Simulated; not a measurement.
# Band gap of CdF2 (fluorite (111) film, 1 layers) from density functionals to GW

Aim: the gap of CdF2 (fluorite (111) film, 1 layers) at several levels of theory on one structure, with the time that each takes.

Method: density functionals, hybrids and G0W0, plane waves, PAW.

### Step 1. Starting point

The cell holds 3 atoms: 2 F and 1 Cd. Its edges and angles: a = 3.810 Å, b = 3.810 Å, c = 26.100 Å, α = 90.0°, β = 90.0°, γ = 120.0°. It derives from CdF2. Vacuum lies along c.

The structure was relaxed with LDA (ions only). The runs that relaxed it are not among those shown. The default PAW set here is soft_2. Its files were made with PBE. The Coulomb interaction is cut off across the vacuum.

### Step 2. LDA on the 6×6×1 mesh

The cheap functional maps the bands first; the places of the edges decide which points the dearer methods must see.

This step: DFT, LDA, plane waves, PAW.

input.yaml

```yaml
crystal:
  lattice:
    - [3.809891337, 0.0, 0.0]
    - [-1.9049456685, 3.2994626835, 0.0]
    - [0.0, 0.0, 26.1]
  atoms:
    - { symbol: F, position: [0.6666666667, 0.3333333333, 0.4722661405] }
    - { symbol: Cd, position: [0.0, 0.0, 0.5] }
    - { symbol: F, position: [0.3333333333, 0.6666666667, 0.5277338595] }
  periodic: [true, true, false]
kpoints:
  mp_grid: { grid: [6, 6, 1] }
  band_path:
    path:
      - [0, 0, 0]
      - [0.5, 0, 0]
      - [0.3333333333333, 0.3333333333333, 0]
      - [0, 0, 0]
    npoints: 10
hamiltonian:
  xc: lda
scf:
  occupations: { method: fermi_dirac, width: 0.02 }
  n_extra_bands: 5
output:
  eigenvalues: true
  forces: true
  stress: true
  write_density: true
  write_potential: true
  elf: true
  volumetric_format: npy
```

On the command line:

```console
dft run input.yaml --threads 8 --pin off --max-ram 17510MiB --backend cpu --events-out ev --progress --plain --runs-dir out
```

Numbers of over 12 decimals in the logs are rounded to 6 here.

What it wrote:

```text
scf.n_extra_bands = 5 over 17 filled bands (N_el = 34.0): the run solves 22 bands
Engine: dft, aarch64-unknown-linux-gnu
Pseudopotentials: kind: paw
Pseudopotential: F, paw, valence charge 7, recommended cutoff 420 eV (normal), F.paw
Pseudopotential: Cd, paw, valence charge 20, recommended cutoff 420 eV (normal), Cd.paw
Functional definition: SPW92
  exchange = slater_x
  correlation = pw_c
Crystal: 3 atoms, lattice volume = 328.093 Å³
Basis set: ecut = 420 eV, 6411 PW (Γ)
Bands: 22, of which v1, the nominal top of the filled ones, is band 17 counted from 1 (16 counted from 0)
Symmetry: 12 space group operations
Space group: P-3m1 (ITA 164), of the structure as read, at distance tolerance 6.9e-5 Å
k-points: 7 of 36
Non-local potential: F, projectors of the file, l = 0: 2, l = 1: 2, l = 2: 1
Non-local potential: Cd, projectors of the file, l = 0: 3, l = 1: 2, l = 2: 2, l = 3: 1
PAW form: soft (Blöchl's): semilocal exchange-correlation on the pseudo side does not see the compensation charge
PAW frozen core: F, regenerated for the run's functional, and the local potential with it (the file was generated under x = pbe(κ = 0.804, μ = 0.219515), c = pbe(β = 0.066725))
PAW frozen core: Cd, regenerated for the run's functional, and the local potential with it (the file was generated under x = pbe(κ = 0.804, μ = 0.219515), c = pbe(β = 0.066725))
PAW one-centre angular grid: F, 110 points (default); XC on 64 Gauss nodes
PAW one-centre angular grid: Cd, 590 points (default); XC on 64 Gauss nodes
Initial density: superposition of atomic densities (neutral atoms: chi_scale 0, normalization atom), corrected by the library's trained network
Initial wavefunctions: pseudopotential atomic-orbital guess
Functional: x = slater, c = lda
SCF iter   1: F=—  HF=-9705.445763 eV  |F-HF|=—  |Δ(HF+E_count)|=         —  Δρ=7.64e-3  dr2=1.43e-1  ethr=1.77e-3  ⟨swp⟩=9.4  Hψ=958  notcnv=0
preconditioner: auto → none  [insulator: Δε(μ)=2.975 eV  Ē_g=13.856 eV  σ=0.020 eV  W_gap=1.00  n_scr=14 (ndim 8)  ℏωp=10.5 eV  f_vac=0.841  D(μ)=0.00/eV (n_scr^D=0)  ε∞_Penn≈1.6]
SCF iter   2: F=—  HF=-9705.415669 eV  |F-HF|=—  |Δ(HF+E_count)|=   3.01e-2  Δρ=4.92e-3  dr2=4.32e-2  ethr=4.19e-4  ⟨swp⟩=3.1  Hψ=355  notcnv=0  defer=7
SCF iter   3: F=—  HF=-9705.403568 eV  |F-HF|=—  |Δ(HF+E_count)|=   1.21e-2  Δρ=8.14e-4  dr2=1.38e-3  ethr=1.27e-4  ⟨swp⟩=3.0  Hψ=307  notcnv=0  defer=7
SCF iter   4: F=—  HF=-9705.403368 eV  |F-HF|=—  |Δ(HF+E_count)|=   2.00e-4  Δρ=3.08e-4  dr2=1.12e-4  ethr=4.06e-6  ⟨swp⟩=3.3  Hψ=314  notcnv=0  defer=7
SCF iter   5: F=—  HF=-9705.403500 eV  |F-HF|=—  |Δ(HF+E_count)|=   1.32e-4  Δρ=3.13e-5  dr2=1.83e-6  ethr=3.30e-7  ⟨swp⟩=3.9  Hψ=319  notcnv=0  defer=7
SCF iter   6: F=—  HF=-9705.403524 eV  |F-HF|=—  |Δ(HF+E_count)|=   2.37e-5  Δρ=8.62e-6  dr2=1.57e-7  ethr=5.37e-9  ⟨swp⟩=3.4  Hψ=383  notcnv=0  defer=7
SCF iter   7: F=-9705.403525 eV  HF=-9705.403525 eV  |F-HF|=2.72e-9  |Δ(HF+E_count)|=   5.31e-7  Δρ=2.84e-6  dr2=1.51e-8  ethr=2.94e-10  ⟨swp⟩=21.9  Hψ=1427  notcnv=0
SCF 1 converged in 7 iterations: F = -9705.403525 eV  dr2 = 1.51e-8
[...]
NSCF: frozen V_eff on 31 k-points
WARN: The output density's exchange-correlation potential varies sharply where the density is thin. Do not read a vacuum level from v_tot or v_xc, or from such a field of the output density. On a cell that repeats whose density bears no net charge and no dipole along the vacuum's axis use v_es (v_loc + v_h of the components); under efield.dipole_correction with no amplitude use v_es + v_field, which holds any externa [...]
SCF converged after 7 iterations
Free energy (F): -9705.403525 eV
Harris-Foulkes:  -9705.403525 eV  (|F-HF|=2.72e-9)
Internal energy: -9705.403525 eV  (E = F + TS)
E sigma→0 (E₀):  -9705.403525 eV
Fermi energy:    -6.614047 eV
--- Per-component energies (eV) ---
  E_band       = -978.693796
  E_kinetic    = 911.200062
  E_local      = -52507.077160  (includes V_loc(G=0)·N_el)
  E_nonlocal   = 195.353318
  E_hartree    = 25760.058737
  E_xc         = -328.064894
  E_vxc        = -418.825804  (∫ρ·V_xc dr)
  E_paw        = -4324.723471  (= ΣΔE_a)
  E_vpaw       = -679.471376  (= ΣTr[D̂ρ^β])
  E_aug_tail   = 0.004055  (compensation charges beyond the density's cutoff)
  E_ewald      = 20586.852755
  E_core_change = 0.993072  (= ΣΔE_core)
  E_smearing   = -0.000000  (= −TS)
  E_closure    = -0.000000  (closes the sum)
  Σ components = -9705.403525   (vs F -9705.403525, Δ=0.00e0)
--- Forces (eV/Å), atoms counted from 1 ---
  atom   1  F      0.00000000    -0.00000000     0.00054064
  atom   2  Cd     0.00000000     0.00000000     0.00000000
  atom   3  F     -0.00000000     0.00000000    -0.00054064
  max |Σ_I F_I| component: 2.10e-28 eV/Å
--- 2D stress c σ (N/m, compression-positive) ---
       -5.570305       0.000000       0.000000
        0.000000      -5.570305       0.000000
        0.000000       0.000000       0.000000
  P = ½ c Tr σ = -5.5703 N/m
--- Band table (eV; the first three rows and the last of 7) ---
  k-point 0: bands = [... 13 lower, -9.3790, -9.2024, -8.5598, -8.5598, -5.0032, -1.5641 (-1.5641°), -0.0016 (-0.0485°?), 0.2597, ... 1 higher]
  k-point 1: bands = [... 13 lower, -9.4030, -9.0677, -8.5949, -8.4600, -4.3045, -1.2498 (-1.2498°), 0.3559 (0.3181°?), 0.6383, ... 1 higher]
  k-point 2: bands = [... 13 lower, -9.9607, -8.8171, -8.7525, -8.3120, -2.8591, -0.4070 (-0.4069°), 1.1903 (1.1876°), 1.7517, ... 1 higher]
  k-point 6: bands = [... 13 lower, -10.1296, -9.2933, -8.5332, -8.5332, -1.6811, 0.8055, 2.2570, 2.2570, ... 1 higher]
  ° read free of the cell's end (the report's vacuum.weakly_bound_levels)
  °? not known for the slab's own: over its row's bound_up_to_ev there, or no deeper under its free states than its continued_xc_part_ev in size
```

The job ended after 1.4 s (8 threads of Arm Neoverse V1, shared host; peak memory 0.58 GiB; 8.9 s of CPU time).

In the SCF lines HF is the Harris–Foulkes energy and dr2 the Hartree energy of the density residual, in eV; the loop may stop once dr2 is under the threshold and the program's other checks hold. Hψ counts applications of the Hamiltonian.

This step gave:

| Item | Value |
| --- | --- |
| filled bands | 17 |
| gap | 3.245 eV |
| valence top at | M |
| conduction bottom at | Γ |
| least direct gap | 3.557 eV |
| cell height | 26.10 Å |
| thickness between outer atoms | 1.448 Å |
| ionisation potential (top face) | 8.248 eV |
| electron affinity (top face) | 5.003 eV |

The gap is indirect, with the least direct gap 0.31 eV higher.

### Step 3. LDA+SOC on the 6×6×1 mesh

The many-body steps leave out spin-orbit coupling, so its effect is taken from a two-component run, with twice the bands.

This step: DFT, LDA with spin-orbit coupling, plane waves, PAW.

input.yaml, the sections that differ from step 2:

```yaml
kpoints:
  mp_grid: { grid: [6, 6, 1] }
  band_path:
    path: [[0.0, 0.0, 0.0], [0.5, 0.0, 0.0], [0.3333333333, 0.3333333333, 0.0]]
    npoints: 1
scf:
  occupations: { method: fixed }
  n_extra_bands: 10
magnetization:
  noncollinear: true
  spin_orbit: true
output:
  eigenvalues: true
  forces: true
  stress: true
# crystal, hamiltonian: as in step 2
```

What it wrote:

```text
[...]
non-collinear run that drives no moment, with spin-orbit: no starting moment large enough to seed its density (crystal.atoms[].spin), no starting occupations that ask for one, no magnetisation constraint and no magnetic field, so the semilocal B_xc is pinned to zero
Crystal: 3 atoms, lattice volume = 328.093 Å³
Basis set: ecut = 420 eV, 6411 PW (Γ)
Bands: 44, of which v1, the nominal top of the filled ones, is band 34 counted from 1 (33 counted from 0)
Symmetry: 12 space group operations + 12 with time reversal
[...]
k-points: 7 of 36
Projection manifold: j_resolved (fully-relativistic pseudo-atomic orbitals)
[...]
atom   2  Cd     0.00000000     0.00000000     0.00000000
  atom   3  F     -0.00000000     0.00000000    -0.00187245
  max |Σ_I F_I| component: 2.17e-19 eV/Å
--- 2D stress c σ (N/m, compression-positive) ---
       -5.580170       0.000000       0.000000
        0.000000      -5.580170       0.000000
        0.000000       0.000000       0.000000
  P = ½ c Tr σ = -5.5802 N/m
--- Band table (eV; the first three rows and the last of 7) ---
  k-point 0: bands = [... 30 lower, -8.6073, -8.6073, -8.5002, -8.5002, -5.0033, -5.0033, -1.5714 (-1.5714°), -1.5714 (-1.5714°), ... 6 higher]
  k-point 1: bands = [... 30 lower, -8.5988, -8.5988, -8.4476, -8.4476, -4.3051, -4.3051, -1.2575 (-1.2574°), -1.2575 (-1.2574°), ... 6 higher]
  k-point 2: bands = [... 30 lower, -8.7534, -8.7534, -8.3073, -8.3073, -2.8600, -2.8600, -0.4175 (-0.4175°), -0.4175 (-0.4175°), ... 6 higher]
  k-point 6: bands = [... 30 lower, -8.5547, -8.5547, -8.5121, -8.5121, -1.6812, -1.6812, 0.7841, 0.7841, ... 6 higher]
  ° read free of the cell's end (the report's vacuum.weakly_bound_levels)
[key lines of the parts left out:]
SCF converged after 8 iterations
Magnetization: |M| = 0.0000 μB,  M = (+0.0000, +0.0000, +0.0000) μB
Free energy (F): -9708.002861 eV
Fermi energy:    -8.244088 eV
```

Run time: 4.9 s. Hardware: 8 threads; peak memory 1.4 GiB; 34 s of CPU time.

This step gave:

* gap: 3.241 eV
* valence top at: M
* conduction bottom at: Γ
* least direct gap: 3.497 eV
* cell height: 26.10 Å
* thickness between outer atoms: 1.448 Å
* ionisation potential (top face): 8.244 eV
* electron affinity (top face): 5.003 eV

The gap is that of LDA.

### Step 4. HSE06 on the 6×6×1 mesh

HSE06 mixes in a quarter of exact exchange at short range. Exchange couples all pairs of k points, which makes a full band path dear, so levels are read on the mesh and at chosen points.

This step: DFT, HSE06, plane waves, PAW.

Edit input.yaml of step 3 so:

```diff
@@ -16,12 +16,7 @@
 hamiltonian:
-  xc: lda
+  xc: hse06
 scf:
   occupations: { method: fixed }
-  n_extra_bands: 10
-magnetization:
-  noncollinear: true
-  spin_orbit: true
+  n_extra_bands: 5
 output:
   eigenvalues: true
-  forces: true
-  stress: true
```

What it wrote:

```text
[...]
davidson cushion auto → on  (no smearing: the cushion is to keep the highest requested band from converging to the state above it; pin scf.eigensolver.cushion to override)
Crystal: 3 atoms, lattice volume = 328.093 Å³
Basis set: ecut = 420 eV, 6411 PW (Γ)
Bands: 22, of which v1, the nominal top of the filled ones, is band 17 counted from 1 (16 counted from 0)
[... 1 set-up line as in the run before ...]
[...]
k-points: 7 of 36
[...]
k-point 0: bands = [... 13 lower, -10.2684, -10.2229, -9.5363, -9.5363, -3.7808, -0.8976, 0.0735, 0.3524, ... 1 higher]
  k-point 1: bands = [... 13 lower, -10.4460, -10.0935, -9.5489, -9.3986, -3.0838, -0.5587, 0.4485, 0.7299, ... 1 higher]
  k-point 2: bands = [... 13 lower, -10.9745, -9.8602, -9.7312, -9.2225, -1.5511, 0.3922, 1.5148, 1.8458, ... 1 higher]
  k-point 6: bands = [... 13 lower, -11.1439, -10.1854, -9.5279, -9.5279, -0.1738, 1.8828, 3.2592, 3.2592, ... 1 higher]
  the weakly bound empty levels are not read free of the cell's end (exact_exchange)
[key lines of the parts left out:]
Free energy (F): -9875.036949 eV
Fermi energy:    -9.152211 eV
```

Elapsed: 26 s, on 8 threads; peak memory 4.1 GiB; 3.1 min of CPU time.

This step gave:

```yaml
gap: 5.371 eV
valence_top_at: M
conduction_bottom_at: Γ
least_direct_gap: 5.755 eV
ionisation_potential_top_face: 9.152 eV
electron_affinity_top_face: 3.781 eV
```

The gap stands +2.13 eV against LDA.

### Step 5. G0W0@LDA, 6×6×1 mesh, 390 empty bands, screening to 65 eV

G0W0 replaces the xc potential by the self-energy, built once from these orbitals. Only a window of levels is corrected, while the sums run over the empty bands that the input names.

This step: G0W0 on LDA, plane waves, PAW.

Edit input.yaml of step 4 so:

```diff
@@ -12,11 +12,12 @@
   mp_grid: { grid: [6, 6, 1] }
-  band_path:
-    path: [[0.0, 0.0, 0.0], [0.5, 0.0, 0.0], [0.3333333333, 0.3333333333, 0.0]]
-    npoints: 1
 hamiltonian:
-  xc: hse06
+  xc: lda
 scf:
   occupations: { method: fixed }
-  n_extra_bands: 5
-output:
-  eigenvalues: true
+  convergence: { dr2_threshold: 1.0e-10 }
+gw:
+  n_empty_bands: 390
+  ecut_chi: 65.0
+  qp_bands: [v2, c2]
+  qp_kpoints: band_edges
+  screening: { model: contour_deformation }
```

What it wrote:

```text
[...]
Crystal: 3 atoms, lattice volume = 328.093 Å³
Basis set: ecut = 420 eV, 6411 PW (Γ)
Bands: 21, of which v1, the nominal top of the filled ones, is band 17 counted from 1 (16 counted from 0)
[... 1 set-up line as in the run before ...]
[...]
k-points: 7 of 36
[...]
5    19      0.2924    -4.2329    -2.6936    -8.6353  0.8581     2.0596     2.0011  root
     6    16     -8.5333   -31.9017     5.7005   -24.3732  0.7460   -10.4567   -10.3613  root
     6    17     -8.5333   -31.9017     5.7005   -24.3732  0.7460   -10.4567   -10.3613  root
     6    18     -1.6811   -11.9597    -3.3481   -17.7119  0.8142     0.8686     0.7229  root ?
     6    19      0.8054    -4.5891    -2.9629    -9.3699  0.8357     2.6691     2.6233  root
[key lines of the parts left out:]
SCF converged after 8 iterations
Free energy (F): -9705.403525 eV
Fermi energy:    -8.248549 eV
```

Elapsed: 63 s, on 8 threads; peak memory 3.4 GiB.

This step gave:

```
bands summed                                 : 407
plane waves in the screening matrix          : 425
G0W0 gap on the mesh                         : 6.880 eV
k of the valence top                         : 0, -0.5, 0
k of the conduction bottom                   : 0, 0, 0
starting gap on the mesh                     : 3.245 eV
least direct G0W0 gap on the computed points : 7.289 eV
```

The gap on the mesh goes from 3.25 eV to 6.88 eV, a correction of +3.63 eV. Between the two edge states, bare exchange in place of the xc potential would open the gap by 11.57 eV, and correlation takes back 7.93 eV.

### Step 6. All levels together

Times are wall times on 8 threads of Arm Neoverse V1, shared host, good to a factor of about two. G0W0 rows are gaps on the mesh, lowered by the amount that the mesh misses the start's edges, a rough step that assumes the same correction there, and left as they are where G0W0 moved an edge. Each GW time includes its own self-consistent start, and the row with a band path holds that path's cost.

| level | mesh | empty bands, cutoff | gap (eV) | least direct gap (eV) | time |
| --- | --- | --- | --- | --- | --- |
| LDA | 6×6×1 | - | 3.25 | 3.56 | 1.4 s |
| LDA+SOC | 6×6×1 | - | 3.24 | 3.50 | 4.9 s |
| HSE06 | 6×6×1 | - | 5.37 | 5.76 | 26 s |
| G0W0@LDA | 6×6×1 | 390, 65 eV | 6.88 | - | 63 s |

### Step 7. What came out

* LDA: 3.25 eV
* LDA+SOC: 3.24 eV
* HSE06: 5.37 eV
* G0W0@LDA: 6.88 eV (407 bands)
* how G0W0 is read: gap on the mesh, lowered by the amount that the mesh misses the start's edges, a rough step that assumes the same correction there
* known limits: not at the basis limit; coarse mesh for a sheet; d shell near the gap, gap tends to lie low; no spin-orbit coupling

In words: No functional comes within 0.25 eV of G0W0@LDA. Of the functionals, HSE06 lies nearest G0W0@LDA (−1.51 eV), at 0.42 times its time. Spin-orbit coupling changes the LDA gap by −0.004 eV; only rows marked SOC hold it. Bands and cutoff are finite, so the gap is not at the basis limit. The miss can reach some tenths of an eV and take either sign; the mesh is an error of its own. In a film the band edges may be surface states, so its gap need not approach the bulk's. At these cutoffs the gaps of films stand short of the band limit, often by tenths of an eV, while the trend with thickness is less touched. The mesh in the plane is coarse for a sheet; gap and any exciton binding can still move on denser ones. A d shell, filled or nearly so, lies near the gap. One-shot GW converges very slowly in bands there, not always from below, and on a semilocal start the gap tends to come out low; starts rich in exact exchange can overshoot instead.

[Paths, hosts, dates, memory and timing lines, banners, echoed tables and standing remarks are left out of the program output.]

[Logs are printed without paths, hosts, clocks, repeated set-up lines and the standing remarks that a program may print on its own settings, such as how far it seeks lower states.]

[Runs of the session that timed out or met a known fault of the program may be left out.]

[Cells called generated may have been cut or substituted from an entry of the Crystallography Open Database or the Materials Project.]

[Hosts, paths, dates, database ids (printed as entryN), source tags and the programs' standing remarks are cut or masked in the printed files.]
